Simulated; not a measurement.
**Ba2C (built on the sites of a database entry of Be2C): relaxing the cell for a phonon run**

Symmetry: Fm-3m, No. 225, cubic system. Conventional cell: a = 6.792 Å, b = 6.792 Å, c = 6.792 Å, α = 90.00°, β = 90.00°, γ = 90.00°. Nearest to Ba lie 4 C at 2.94 Å. Nearest to C lie 8 Ba at 2.94 Å. Farther neighbours are not listed.

```
Ba C
1.0
     0.00000    3.39585    3.39585
     3.39585    0.00000    3.39585
     3.39585    3.39585    0.00000
Ba C
2 1
Direct
  0.25000 0.25000 0.25000
  0.75000 0.75000 0.75000
  0.00000 0.00000 0.00000
```

- method: DFT LDA, scalar-relativistic, plane waves, PAW
- program: unnamed code
- settings of one run: cutoff 420 eV, 10×10×10 k-mesh, Methfessel-Paxton occupations, smearing width 0.15 eV
- cost: 4 runs, 20 s in all on 4 threads of Arm Neoverse V1, shared host (the runs of this entry)
- notes: The structure was built from a prototype and need not be the compound’s stable phase. Spin-orbit coupling is left out, which can matter for the heavy elements here. The starting cell was built on a prototype and not taken from a measurement, so the phase need not exist.
- space group after relaxation (within 0.01 Å): Fm-3m
- lattice constant a: 6.792 Å
- lattice constant b: 6.792 Å
- lattice constant c: 6.792 Å
- volume per atom: 26.1 Å³

The forces vanish by symmetry and the pressure is 0.000 GPa, within the tolerances set. The cell now holds 26.11 Å³/atom. The relaxation keeps the symmetry of its start, so it says nothing on stability against lower symmetry.

[Logs are printed without paths, hosts, clocks, repeated set-up lines and the standing remarks that a program may print on its own settings, such as how far it seeks lower states.]

[Hosts, paths, dates, database ids (printed as entryN), source tags and the programs' standing remarks are cut or masked in the printed files.]
